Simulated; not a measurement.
# 1T-GeS2 bilayer, AB: dipole of the cell against applied field, fitted and tested on a withheld row

System: 1T-GeS2 bilayer, AB, 4 S and 2 Ge in the cell. Cell as run: a = 3.413, b = 3.413, c = 26.712 Å, angles 90.0, 90.0, 120.0°, 6 atoms. From the study “1T-GeS2 bilayer (AB) in a perpendicular field”.

Method: plane-wave DFT, PBE-D3(BJ), built-in PAW; response to a field along the normal, atoms held. The program's warnings: xc potential rough in thin density. Semilocal functionals give gaps that are too small, and excitons are not included. The field series itself is without spin-orbit coupling.

The table, with one value held back:

```
applied field (V/Å)  dipole of the cell (e·Å)
               -0.3                   -0.1613
               -0.1                   -0.0535
                  0                    0.0000
                0.1                         ?
                0.5                    0.2721
```

What dipole of the cell should the row at applied field = 0.1 V/Å hold? Fit a suitable law to the other rows.

**Law.** In a weak field the induced dipole is proportional to the field, so the points should lie on a straight line whose intercept is the permanent dipole. In symbols, p = c0 + c1 F, with dipole of the cell in e·Å.

**Fit.** Least squares on 4 rows: the means are 0.025 for F and 0.014325 for the value; the sums about the means are Sxx = 0.3475 and Sxy = 0.188357. So c1 = Sxy/Sxx = 0.542036 and c0 = 0.014325 − c1 × 0.025 = 7.7410e-4.

```
applied field (V/Å)  computed       fit  computed − fit
               -0.3   -0.1613  -0.16184         0.00054
               -0.1   -0.0535  -0.05343        -0.00007
                  0    0.0000   0.00077        -0.00077
                0.5    0.2721   0.27179         0.00031
```

The slope, 0.542 e Å²/V, is the response of the cell; times 14.40 eV Å it is a polarisability volume α of 7.81 Å³. Over the cell's area of 10.09 Å², 4πα/A = 9.72 Å, which in a slab model is d (1 − 1/ε).

**Prediction.** At applied field = 0.1 V/Å the law predicts 0.05498 e·Å. The computed value is 0.0535 e·Å, 0.00148 below the prediction. The row lies between fitted rows, so this is an interpolation. The miss is 3 times the rms residual of the fit, 0.00050.

Measured cost of this study's runs, whether or not they are used above (PBE-D3(BJ), GeS2, 6 atoms, k-mesh 18×18×1, cutoff 420 eV), all on 4 threads of Intel Xeon Platinum 8488C (Sapphire Rapids), shared host:

| run | runs | wall time |
| --- | --- | --- |
| SCF, bands and DOS | 2 | 21 to 22 s each |
| SCF and bands | 3 | 13 s each |

[Logs are printed without paths, hosts, clocks, repeated set-up lines and the standing remarks that a program may print on its own settings, such as how far it seeks lower states.]

[Hosts, paths, dates, database ids (printed as entryN), source tags and the programs' standing remarks are cut or masked in the printed files.]

[Maps of the electrostatic potential energy from the program leave out the sawtooth potential of an applied field or a dipole correction, so their vacuum need not be flat; planar profiles and work functions include it.]
